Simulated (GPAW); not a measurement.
# Near-edge structure at the Rh L₃ edge of InRh (Pm-3m)

Aim: the near-edge shape at the Rh L₃ edge of InRh (Pm-3m), and what the core hole does to it.

Program: GPAW 26.7.0. Level of theory: X-ray absorption from dipole matrix elements to empty bands, plane-wave PAW LDA. Results are calculated unless marked as measured.

Most raw output is cut from this account.

## 1. Set-up

Symmetry: Pm-3m, No. 221, cubic system. The conventional cell has a = 3.196 Å, b = 3.196 Å, c = 3.196 Å, α = 90.00°, β = 90.00°, γ = 90.00°. In has 8 Rh at 2.77 Å nearest. Rh has 8 In at 2.77 Å nearest. Farther neighbours are not listed.

Structure file:

```xyz
2
Lattice="3.1960 0.0000 0.0000 0.0000 3.1960 0.0000 0.0000 0.0000 3.1960" Properties=species:S:1:pos:R:3 pbc="T T T"
In    1.5980    1.5980    1.5980
Rh    0.0000    0.0000    0.0000
```

## 2. The field without a hole

The ground state comes first: it tells whether the system has a gap, which decides how the excited electron is treated.

scf.py reads:

```python
import numpy as np
from ase import Atoms
from ase.parallel import parprint, paropen
from gpaw import GPAW, PW, FermiDirac, Mixer, MixerDif, setup_paths
from gpaw.test import gen
setup_paths.insert(0, '.')
gen('Rh', name='nch2p', xcname='LDA', corehole=(2, 1, 0), write_xml=True)
from gpaw.mpi import world
world.barrier()

atoms = Atoms('InRh',
    cell=[[3.196, 0, 0],
     [0, 3.196, 0],
     [0, 0, 3.196]],
    scaled_positions=[[0.5, 0.5, 0.5],
     [0, 0, 0]],
    pbc=True)
atoms.calc = calc = GPAW(legacy_gpaw=True, mode=PW(430, force_complex_dtype=True), xc='LDA', setups={1: 'nch2p'},
    kpts={'size': (8, 8, 8), 'gamma': True}, occupations=FermiDirac(0.05),
    charge=0, mixer=Mixer(0.1, 5, 50), maxiter=150,
    convergence={'density': 0.0001, 'eigenstates': 1e-6}, txt='scf.txt')
energy = atoms.get_potential_energy() + calc.get_reference_energy()
ef = calc.get_fermi_level()
out = dict(energy=energy, fermi=ef, forces=atoms.get_forces().tolist())
parprint(f'all-electron energy {energy:.4f} eV, Fermi level {ef:.4f} eV')
ev = np.array([[calc.get_eigenvalues(k, s) for k in range(len(calc.get_ibz_k_points()))] for s in range(calc.get_number_of_spins())])
out['homo'], out['lumo'], out['counts'] = ev[ev < ef].max(), ev[ev > ef].min(), sorted(set((ev < ef).sum((0, 2)).tolist()))
out['filled'] = (ev[:, 0] < ef).sum(1).tolist()
import json
with paropen('out.json', 'w') as f:
    json.dump(out, f)
```

On the command line:

```console
OMP_NUM_THREADS=1 mpirun -n 4 gpaw python scf.py
```

Wall time 9.1 s (4 MPI ranks of Intel Xeon 6975P-C (Granite Rapids), shared host); peak memory 0.15 GiB.

The mesh shows no gap, so the system is treated as a metal and the core electron is put at the Fermi level (neutral cell).

## 3. Spectrum without a core hole, Rh atom 2

This cheap baseline ignores the attraction of the hole: it shows the absorber's empty states as they are in the ground state. The data set with a hole of occupation 0 only carries the core orbital.

The absorber has 8 In at 2.77 Å and 6 Rh at 3.20 Å (cube and octahedron, as in bcc, site symmetry m-3m).

xas.py reads:

```python
import numpy as np
from ase import Atoms
from ase.parallel import parprint, paropen
from gpaw import GPAW, PW, FermiDirac, Mixer, MixerDif, setup_paths
from gpaw.test import gen
setup_paths.insert(0, '.')
gen('Rh', name='nch2p', xcname='LDA', corehole=(2, 1, 0), write_xml=True)
from gpaw.mpi import world
world.barrier()

atoms = Atoms('InRh',
    cell=[[3.196, 0, 0],
     [0, 3.196, 0],
     [0, 0, 3.196]],
    scaled_positions=[[0.5, 0.5, 0.5],
     [0, 0, 0]],
    pbc=True)
atoms.calc = calc = GPAW(legacy_gpaw=True, mode=PW(430, force_complex_dtype=True), xc='LDA', setups={1: 'nch2p'},
    kpts={'size': (11, 11, 11), 'gamma': True}, occupations=FermiDirac(0.1),
    charge=0, mixer=Mixer(0.1, 5, 50), maxiter=150,
    convergence={'density': 0.0001, 'eigenstates': 1e-6}, txt='scf.txt')
energy = atoms.get_potential_energy() + calc.get_reference_energy()
ef = calc.get_fermi_level()
out = dict(energy=energy, fermi=ef, forces=atoms.get_forces().tolist())
parprint(f'all-electron energy {energy:.4f} eV, Fermi level {ef:.4f} eV')
ev = np.array([[calc.get_eigenvalues(k, s) for k in range(len(calc.get_ibz_k_points()))] for s in range(calc.get_number_of_spins())])
out['homo'], out['lumo'], out['counts'] = ev[ev < ef].max(), ev[ev > ef].min(), sorted(set((ev < ef).sum((0, 2)).tolist()))
out['filled'] = (ev[:, 0] < ef).sum(1).tolist()

from ase.units import Ha
from gpaw.xas import dipole_matrix_elements
nb = int(calc.get_number_of_electrons() / 2) + 28
top = nb
nscf = calc.fixed_density(kpts={'size': (8, 8, 8), 'gamma': True},
    convergence={'eigenstates': 1.0}, txt='nscf.txt')
nscf.diagonalize_full_hamiltonian(nbands=nb)
cell = atoms.cell.array
ops = [cell.T @ U.T @ np.linalg.inv(cell.T) for U in nscf.wfs.kd.symmetry.op_scc]
E = np.arange(-25, 34, 0.1)
fwhm = np.interp(E, [4, 25], [2.13, 3.5])
Y, X, zero, highest = 0, 0, 1e9, 1e9
for spin in range(nscf.get_number_of_spins()):
    wfs = nscf.wfs
    mine = wfs.bd.get_slice()  # this rank's bands
    A = dipole_matrix_elements(wfs.setups[1])
    eps = np.zeros((wfs.kd.nibzkpts, nb))
    d = np.zeros((3, A.shape[1], wfs.kd.nibzkpts, nb), complex)
    for kpt in wfs.kpt_u:
        if kpt.s == spin and 1 in kpt.P_ani:
            eps[kpt.k, mine] = kpt.eps_n * Ha
            d[:, :, kpt.k, mine] = (kpt.weight * wfs.nspins / 2) ** 0.5 * np.inner(A, kpt.P_ani[1])
    world.sum(eps)
    world.sum(d)
    T = np.einsum('amkn,bmkn->abkn', d, d.conj()).real
    T = sum(np.einsum('ai,ijkn,bj->abkn', R, T, R) for R in ops) / len(ops)
    empty = eps > ef
    zero, highest = min(zero, eps[empty].min()), min(highest, eps[:, top - 1].min())
    lines = [(eps, T, empty)] if spin == 0 else lines + [(eps, T, empty)]
for eps, T, empty in lines:
    f = np.einsum('aakn->akn', T).reshape(3, -1)
    x = eps.ravel() - zero
    w = np.interp(x, E, fwhm) / 2.35482
    g = np.exp(-0.5 * ((E[:, None] - x) / w) ** 2) / (w * (2 * np.pi) ** 0.5)
    Y = Y + (f * empty.ravel()) @ g.T
    X = X + (f * ~empty.ravel()) @ g.T
out.update(E=E.round(2).tolist(), xas=Y.tolist(), xes=X.tolist(), zero=zero, valid=highest - zero, nk=len(eps), nb=nb)
for i in range(0, len(E), 10):
    parprint(f'{E[i]:7.2f}', *(f'{v:10.3e}' for v in Y[:, i]))
import json
with paropen('out.json', 'w') as f:
    json.dump(out, f)
```

On the command line:

```console
OMP_NUM_THREADS=1 mpirun -n 4 gpaw python xas.py
```

The job ended after 14 s (4 MPI ranks; peak memory 0.23 GiB).

The Rh L₃ spectrum, Rh atom 2, no core hole (energy from the lowest empty level; intensity scaled to a mean of 1 over the first 20 eV):

```
E (eV)  intensity
 -2.00       0.07
 -1.25       0.42
 -0.50       1.22
  0.25       2.01
  1.00       2.05
  1.75       1.62
  2.50       1.41
  3.25       1.41
  4.00       1.36
  4.75       1.25
  5.50       1.20
  6.25       1.18
  7.00       1.12
  7.75       1.00
  8.50       0.84
  9.25       0.72
 10.00       0.68
 10.75       0.69
 11.50       0.67
 12.25       0.65
 13.00       0.67
 13.75       0.71
 14.50       0.71
 15.25       0.69
 16.00       0.68
 16.75       0.69
 17.50       0.73
 18.25       0.79
 19.00       0.84
 19.75       0.85
 20.50       0.81
 21.25       0.77
 22.00       0.75
 22.75       0.75
 23.50       0.75
 24.25       0.77
 25.00       0.78
 25.75       0.80
 26.50       0.81
 27.25       0.80
 28.00       0.78
 28.75       0.73
 29.50       0.68
 30.25       0.63
 31.00       0.58
 31.75       0.55
```

Main maxima below 30 eV (height): 0.6 eV (2.14), 19.4 eV (0.85) and 26.6 eV (0.81). At an L edge the dipole rule selects empty d (and weakly s) states on the absorber, and the strong line at the onset measures the empty part of its d band.

The same matrix elements for filled bands give the Rh L₃ emission of Rh atom 2 (ground-state approximation; energy from the lowest empty level, largest value 1):

```csv
E (eV),emission
-24.00,0.00
-23.25,0.00
-22.50,0.00
-21.75,0.00
-21.00,0.00
-20.25,0.00
-19.50,0.00
-18.75,0.00
-18.00,0.00
-17.25,0.00
-16.50,0.00
-15.75,0.00
-15.00,0.00
-14.25,0.00
-13.50,0.00
-12.75,0.00
-12.00,0.00
-11.25,0.00
-10.50,0.00
-9.75,0.00
-9.00,0.00
-8.25,0.01
-7.50,0.02
-6.75,0.04
-6.00,0.06
-5.25,0.12
-4.50,0.27
-3.75,0.52
-3.00,0.81
-2.25,0.99
-1.50,0.90
-0.75,0.57
0.00,0.23
0.75,0.06
1.50,0.01
2.25,0.00
3.00,0.00
```

Emission maxima: -2.0 eV (1.00).

## 4. Supercell without a hole, the energy reference

The photon energy needs a difference of total energies, so the cell and mesh of the coming hole run are first run without a hole.

Edit scf.py of step 2 so:

```diff
@@ -10,11 +10,17 @@
 
-atoms = Atoms('InRh',
-    cell=[[3.196, 0, 0],
-     [0, 3.196, 0],
-     [0, 0, 3.196]],
-    scaled_positions=[[0.5, 0.5, 0.5],
-     [0, 0, 0]],
+atoms = Atoms('In4Rh4',
+    cell=[[3.196, 3.196, 3.196],
+     [-3.196, 3.196, -3.196],
+     [-3.196, 3.196, 3.196]],
+    scaled_positions=[[0.5, 0, 0],
+     [0, 0.5, 0],
+     [0.5, 0.5, 0.5],
+     [0, 0, 0.5],
+     [0, 0, 0],
+     [0.5, 0.5, 0],
+     [0, 0.5, 0.5],
+     [0.5, 0, 0.5]],
     pbc=True)
-atoms.calc = calc = GPAW(legacy_gpaw=True, mode=PW(430, force_complex_dtype=True), xc='LDA', setups={1: 'nch2p'},
-    kpts={'size': (8, 8, 8), 'gamma': True}, occupations=FermiDirac(0.05),
+atoms.calc = calc = GPAW(legacy_gpaw=True, mode=PW(430, force_complex_dtype=True), xc='LDA', setups={4: 'nch2p'},
+    kpts={'size': (6, 6, 6), 'gamma': True}, occupations=FermiDirac(0.1),
     charge=0, mixer=Mixer(0.1, 5, 50), maxiter=150,
```

On the command line:

```console
OMP_NUM_THREADS=1 mpirun -n 4 gpaw python scf.py
```

Elapsed: 23 s, on 4 MPI ranks; peak memory 0.24 GiB; 88 s of CPU time.

Reference energy: -1159425.712 eV with the cores included.

## 5. Spectrum with XCH, Rh atom 2

The holes are 5.5 Å apart. In GPAW the data set carries the hole's charge, so charge=0 means a charged cell and charge=-1 a neutral one. The excited electron is kept in the cell, where it fills the lowest empty states and screens the hole. After the field has converged, empty bands are computed with the density fixed and the dipole matrix elements are summed.

Edit xas.py of step 3 so:

```diff
@@ -6,3 +6,3 @@
 setup_paths.insert(0, '.')
-gen('Rh', name='nch2p', xcname='LDA', corehole=(2, 1, 0), write_xml=True)
+gen('Rh', name='fch2p', xcname='LDA', corehole=(2, 1, 1), write_xml=True)
 from gpaw.mpi import world
@@ -10,12 +10,18 @@
 
-atoms = Atoms('InRh',
-    cell=[[3.196, 0, 0],
-     [0, 3.196, 0],
-     [0, 0, 3.196]],
-    scaled_positions=[[0.5, 0.5, 0.5],
-     [0, 0, 0]],
+atoms = Atoms('In4Rh4',
+    cell=[[3.196, 3.196, 3.196],
+     [-3.196, 3.196, -3.196],
+     [-3.196, 3.196, 3.196]],
+    scaled_positions=[[0.5, 0, 0],
+     [0, 0.5, 0],
+     [0.5, 0.5, 0.5],
+     [0, 0, 0.5],
+     [0, 0, 0],
+     [0.5, 0.5, 0],
+     [0, 0.5, 0.5],
+     [0.5, 0, 0.5]],
     pbc=True)
-atoms.calc = calc = GPAW(legacy_gpaw=True, mode=PW(430, force_complex_dtype=True), xc='LDA', setups={1: 'nch2p'},
-    kpts={'size': (11, 11, 11), 'gamma': True}, occupations=FermiDirac(0.1),
-    charge=0, mixer=Mixer(0.1, 5, 50), maxiter=150,
+atoms.calc = calc = GPAW(legacy_gpaw=True, mode=PW(430, force_complex_dtype=True), xc='LDA', setups={4: 'fch2p'},
+    kpts={'size': (6, 6, 6), 'gamma': True}, occupations=FermiDirac(0.1),
+    charge=-1, mixer=Mixer(0.1, 5, 50), maxiter=150,
     convergence={'density': 0.0001, 'eigenstates': 1e-6}, txt='scf.txt')
@@ -31,10 +37,9 @@
 from gpaw.xas import dipole_matrix_elements
-nb = int(calc.get_number_of_electrons() / 2) + 28
-top = nb
-nscf = calc.fixed_density(kpts={'size': (8, 8, 8), 'gamma': True},
-    convergence={'eigenstates': 1.0}, txt='nscf.txt')
-nscf.diagonalize_full_hamiltonian(nbands=nb)
+nb = int(calc.get_number_of_electrons() / 2) + 101
+top, nb = nb, nb + 8 + nb // 12
+nscf = calc.fixed_density(kpts={'size': (6, 6, 6), 'gamma': True}, nbands=nb,
+    convergence={'bands': top, 'eigenstates': 5e-3}, maxiter=60, txt='nscf.txt')
 cell = atoms.cell.array
 ops = [cell.T @ U.T @ np.linalg.inv(cell.T) for U in nscf.wfs.kd.symmetry.op_scc]
-E = np.arange(-25, 34, 0.1)
+E = np.arange(-6, 34, 0.1)
 fwhm = np.interp(E, [4, 25], [2.13, 3.5])
@@ -44,3 +49,3 @@
     mine = wfs.bd.get_slice()  # this rank's bands
-    A = dipole_matrix_elements(wfs.setups[1])
+    A = dipole_matrix_elements(wfs.setups[4])
     eps = np.zeros((wfs.kd.nibzkpts, nb))
@@ -48,5 +53,5 @@
     for kpt in wfs.kpt_u:
-        if kpt.s == spin and 1 in kpt.P_ani:
+        if kpt.s == spin and 4 in kpt.P_ani:
             eps[kpt.k, mine] = kpt.eps_n * Ha
-            d[:, :, kpt.k, mine] = (kpt.weight * wfs.nspins / 2) ** 0.5 * np.inner(A, kpt.P_ani[1])
+            d[:, :, kpt.k, mine] = (kpt.weight * wfs.nspins / 2) ** 0.5 * np.inner(A, kpt.P_ani[4])
     world.sum(eps)
```

On the command line:

```console
OMP_NUM_THREADS=1 mpirun -n 4 gpaw python xas.py
```

The job ended after 53 s (4 MPI ranks; peak memory 0.32 GiB; 3.5 min of CPU time).

The Rh L₃ spectrum, Rh atom 2, excited-electron core hole (neutral cell) (energy from the lowest empty level; intensity scaled to a mean of 1 over the first 20 eV):

| E (eV) | intensity |
| --- | --- |
| -2.00 | 0.04 |
| -1.25 | 0.20 |
| -0.50 | 0.61 |
| 0.25 | 1.07 |
| 1.00 | 1.25 |
| 1.75 | 1.25 |
| 2.50 | 1.33 |
| 3.25 | 1.39 |
| 4.00 | 1.33 |
| 4.75 | 1.30 |
| 5.50 | 1.33 |
| 6.25 | 1.30 |
| 7.00 | 1.14 |
| 7.75 | 0.95 |
| 8.50 | 0.82 |
| 9.25 | 0.74 |
| 10.00 | 0.72 |
| 10.75 | 0.75 |
| 11.50 | 0.78 |
| 12.25 | 0.79 |
| 13.00 | 0.78 |
| 13.75 | 0.79 |
| 14.50 | 0.82 |
| 15.25 | 0.82 |
| 16.00 | 0.81 |
| 16.75 | 0.83 |
| 17.50 | 0.89 |
| 18.25 | 0.97 |
| 19.00 | 1.02 |
| 19.75 | 1.00 |
| 20.50 | 0.95 |
| 21.25 | 0.91 |
| 22.00 | 0.89 |
| 22.75 | 0.90 |
| 23.50 | 0.91 |
| 24.25 | 0.92 |
| 25.00 | 0.94 |
| 25.75 | 0.95 |
| 26.50 | 0.96 |
| 27.25 | 0.94 |
| 28.00 | 0.90 |
| 28.75 | 0.85 |
| 29.50 | 0.78 |
| 30.25 | 0.72 |
| 31.00 | 0.67 |
| 31.75 | 0.64 |

Main maxima below 30 eV (height): 3.2 eV (1.39), 5.8 eV (1.34), 19.2 eV (1.02) and 26.4 eV (0.96). 

## 6. Spectrum with FCH, Rh atom 2

The holes are 5.5 Å apart. In GPAW the data set carries the hole's charge, so charge=0 means a charged cell and charge=-1 a neutral one. The excited electron is left out and a uniform background balances the charge. After the field has converged, empty bands are computed with the density fixed and the dipole matrix elements are summed.

Changed against the first core-hole run: core hole to FCH.

Edit xas.py of step 5 so:

```diff
@@ -25,3 +25,3 @@
     kpts={'size': (6, 6, 6), 'gamma': True}, occupations=FermiDirac(0.1),
-    charge=-1, mixer=Mixer(0.1, 5, 50), maxiter=150,
+    charge=0, mixer=Mixer(0.1, 5, 50), maxiter=150,
     convergence={'density': 0.0001, 'eigenstates': 1e-6}, txt='scf.txt')
```

Elapsed: 47 s, on 4 MPI ranks; peak memory 0.33 GiB; 3.1 min of CPU time.

```
E (eV)  first run  this run
  -2.0       0.04      0.04
  -1.0       0.31      0.36
   0.0       0.94      1.09
   1.0       1.25      1.40
   2.0       1.26      1.25
   3.0       1.39      1.33
   4.0       1.33      1.33
   5.0       1.30      1.25
   6.0       1.33      1.29
   7.0       1.14      1.20
   8.0       0.90      0.97
   9.0       0.76      0.79
  10.0       0.72      0.72
  11.0       0.77      0.74
  12.0       0.79      0.78
  13.0       0.78      0.78
  14.0       0.80      0.79
  15.0       0.82      0.81
  16.0       0.81      0.80
  17.0       0.84      0.80
  18.0       0.95      0.89
  19.0       1.02      0.99
  20.0       0.99      1.00
  21.0       0.92      0.94
  22.0       0.89      0.90
  23.0       0.90      0.89
  24.0       0.92      0.90
  25.0       0.94      0.92
  26.0       0.95      0.94
  27.0       0.95      0.95
  28.0       0.90      0.92
  29.0       0.83      0.86
  30.0       0.74      0.77
  31.0       0.67      0.69
  32.0       0.63      0.64
```

The scaled spectrum changes by 5 % r.m.s. Another feature, at 0.8 eV (1.41), becomes the highest below 24 eV; the one at 3.2 eV (1.39) is now at 3.6 eV (1.36).

The photon energy of the zero moves by -0.17 eV.

## 7. Cell without a hole, the energy reference

The cell and mesh change for the next run, so it gets a reference energy of its own.

Edit scf.py of step 4 so:

```diff
@@ -10,17 +10,11 @@
 
-atoms = Atoms('In4Rh4',
-    cell=[[3.196, 3.196, 3.196],
-     [-3.196, 3.196, -3.196],
-     [-3.196, 3.196, 3.196]],
-    scaled_positions=[[0.5, 0, 0],
-     [0, 0.5, 0],
-     [0.5, 0.5, 0.5],
-     [0, 0, 0.5],
-     [0, 0, 0],
-     [0.5, 0.5, 0],
-     [0, 0.5, 0.5],
-     [0.5, 0, 0.5]],
+atoms = Atoms('InRh',
+    cell=[[3.196, 0, 0],
+     [0, 3.196, 0],
+     [0, 0, 3.196]],
+    scaled_positions=[[0.5, 0.5, 0.5],
+     [0, 0, 0]],
     pbc=True)
-atoms.calc = calc = GPAW(legacy_gpaw=True, mode=PW(430, force_complex_dtype=True), xc='LDA', setups={4: 'nch2p'},
-    kpts={'size': (6, 6, 6), 'gamma': True}, occupations=FermiDirac(0.1),
+atoms.calc = calc = GPAW(legacy_gpaw=True, mode=PW(430, force_complex_dtype=True), xc='LDA', setups={1: 'nch2p'},
+    kpts={'size': (8, 8, 8), 'gamma': True}, occupations=FermiDirac(0.1),
     charge=0, mixer=Mixer(0.1, 5, 50), maxiter=150,
```

On the command line:

```console
OMP_NUM_THREADS=1 mpirun -n 4 gpaw python scf.py
```

It took 5 s on 4 MPI ranks; peak memory 0.17 GiB.

## 8. Spectrum with XCH, Rh atom 2

A smaller cell brings the holes closer; here they are 3.2 Å apart.

Changed against the first core-hole run: supercell atoms from 8 to 2; the field's mesh follows (6×6×6 to 8×8×8).

Edit xas.py of step 6 so:

```diff
@@ -10,18 +10,12 @@
 
-atoms = Atoms('In4Rh4',
-    cell=[[3.196, 3.196, 3.196],
-     [-3.196, 3.196, -3.196],
-     [-3.196, 3.196, 3.196]],
-    scaled_positions=[[0.5, 0, 0],
-     [0, 0.5, 0],
-     [0.5, 0.5, 0.5],
-     [0, 0, 0.5],
-     [0, 0, 0],
-     [0.5, 0.5, 0],
-     [0, 0.5, 0.5],
-     [0.5, 0, 0.5]],
+atoms = Atoms('InRh',
+    cell=[[3.196, 0, 0],
+     [0, 3.196, 0],
+     [0, 0, 3.196]],
+    scaled_positions=[[0.5, 0.5, 0.5],
+     [0, 0, 0]],
     pbc=True)
-atoms.calc = calc = GPAW(legacy_gpaw=True, mode=PW(430, force_complex_dtype=True), xc='LDA', setups={4: 'fch2p'},
-    kpts={'size': (6, 6, 6), 'gamma': True}, occupations=FermiDirac(0.1),
-    charge=0, mixer=Mixer(0.1, 5, 50), maxiter=150,
+atoms.calc = calc = GPAW(legacy_gpaw=True, mode=PW(430, force_complex_dtype=True), xc='LDA', setups={1: 'fch2p'},
+    kpts={'size': (8, 8, 8), 'gamma': True}, occupations=FermiDirac(0.1),
+    charge=-1, mixer=Mixer(0.1, 5, 50), maxiter=150,
     convergence={'density': 0.0001, 'eigenstates': 1e-6}, txt='scf.txt')
@@ -37,6 +31,7 @@
 from gpaw.xas import dipole_matrix_elements
-nb = int(calc.get_number_of_electrons() / 2) + 101
-top, nb = nb, nb + 8 + nb // 12
-nscf = calc.fixed_density(kpts={'size': (6, 6, 6), 'gamma': True}, nbands=nb,
-    convergence={'bands': top, 'eigenstates': 5e-3}, maxiter=60, txt='nscf.txt')
+nb = int(calc.get_number_of_electrons() / 2) + 28
+top = nb
+nscf = calc.fixed_density(kpts={'size': (8, 8, 8), 'gamma': True},
+    convergence={'eigenstates': 1.0}, txt='nscf.txt')
+nscf.diagonalize_full_hamiltonian(nbands=nb)
 cell = atoms.cell.array
@@ -49,3 +44,3 @@
     mine = wfs.bd.get_slice()  # this rank's bands
-    A = dipole_matrix_elements(wfs.setups[4])
+    A = dipole_matrix_elements(wfs.setups[1])
     eps = np.zeros((wfs.kd.nibzkpts, nb))
@@ -53,5 +48,5 @@
     for kpt in wfs.kpt_u:
-        if kpt.s == spin and 4 in kpt.P_ani:
+        if kpt.s == spin and 1 in kpt.P_ani:
             eps[kpt.k, mine] = kpt.eps_n * Ha
-            d[:, :, kpt.k, mine] = (kpt.weight * wfs.nspins / 2) ** 0.5 * np.inner(A, kpt.P_ani[4])
+            d[:, :, kpt.k, mine] = (kpt.weight * wfs.nspins / 2) ** 0.5 * np.inner(A, kpt.P_ani[1])
     world.sum(eps)
```

On the command line:

```console
OMP_NUM_THREADS=1 mpirun -n 4 gpaw python xas.py
```

Run time: 9.7 s. Hardware: 4 MPI ranks; peak memory 0.23 GiB.

These settings depart from the first run's and aren't meant as converged.

The scaled spectrum changes by 8 % r.m.s. The highest intensity below 24 eV goes from 3.2 eV (1.39) to 2.0 eV (1.51).

```
E (eV)  first run  this run
  -2.0       0.04      0.02
  -0.5       0.61      0.41
   1.0       1.25      1.28
   2.5       1.33      1.48
   4.0       1.33      1.33
   5.5       1.33      1.23
   7.0       1.14      1.04
   8.5       0.82      0.79
  10.0       0.72      0.80
  11.5       0.78      0.79
  13.0       0.78      0.86
  14.5       0.82      0.75
  16.0       0.81      0.77
  17.5       0.89      0.95
  19.0       1.02      1.00
  20.5       0.95      0.93
  22.0       0.89      0.92
  23.5       0.91      0.93
  25.0       0.94      0.96
  26.5       0.96      0.94
  28.0       0.90      0.85
  29.5       0.78      0.73
  31.0       0.67      0.65
```

(Continued in part 2 of 2.)

[Logs are printed without paths, hosts, clocks, repeated set-up lines and the standing remarks that a program may print on its own settings, such as how far it seeks lower states.]

[Hosts, paths, dates, database ids (printed as entryN), source tags and the programs' standing remarks are cut or masked in the printed files.]

[Lists of maxima count a maximum above −3 eV only where it reaches 4 % of the highest in the window and stands out from its surroundings by 2 % of it (1.5 % where it reaches 55 %); shoulders and weaker maxima are passed over, and of the rest the first, up to two pre-edge ones and the few strongest are named.]
